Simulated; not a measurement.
# The potential step between two gates: 1T-SnS2 bilayer, AA

Two oppositely charged gates put a neutral stack in a displacement field D. The voltage between them is D/ε₀ times an electrical distance, shorter than the real one because the stack screens.

**Method.** Plane waves with PAW datasets (the program's set soft_2), PBE-D3(BJ); isolated slab, charged sheets 4.5 Å from the outer atoms behind model barriers, atoms held. Voltages count from the uncharged case.

| run | D/ε₀ (V/nm) | step in an electron's potential, upper less lower gate (eV) |
| --- | --- | --- |
| run 1 | −3.619 | −2.936 |
| run 2 | −1.810 | −1.469 |
| run 3 | 0.000 | 0.000 |
| run 4 | 1.810 | 1.469 |
| run 5 | 3.619 | 2.936 |
| run 6 | 5.428 | ? |

Q: Estimate the withheld value from the rows shown.

A least-squares line through the 5 rows shown has slope 0.8113 and intercept 0.0000; no row lies more than 0.001 eV off it. The size of the slope, 0.811 nm, is the electrical distance; the sheets are 1.778 nm apart, and screening reaches beyond the outer atoms. At 5.428 it gives 0.8113 × 5.428 + 0.0000 = 4.404 eV, beyond the rows fitted. Rounding and scatter of the rows alone allow about ±0.001 eV there.

The run itself gives 4.399 eV: a miss of −0.005 eV, or 0.1 % of the value. Screening stays linear to within 1 % over this range.

Caveats: The gates are model sheets, not atoms.

Measured cost of this study's runs, whether or not they are used above (PBE-D3(BJ), SnS2, 6 atoms, cutoff 420 eV), all on 4 threads of Arm Neoverse N1, shared host:

| run | k-mesh | runs | wall time |
| --- | --- | --- | --- |
| cell relaxation | 12×12×1 | 1 | 2.7 min |
| SCF, bands and DOS | 24×24×1 | 3 | 96 s to 2 min each |
| SCF and bands | 24×24×1 | 3 | 1.8 min each |
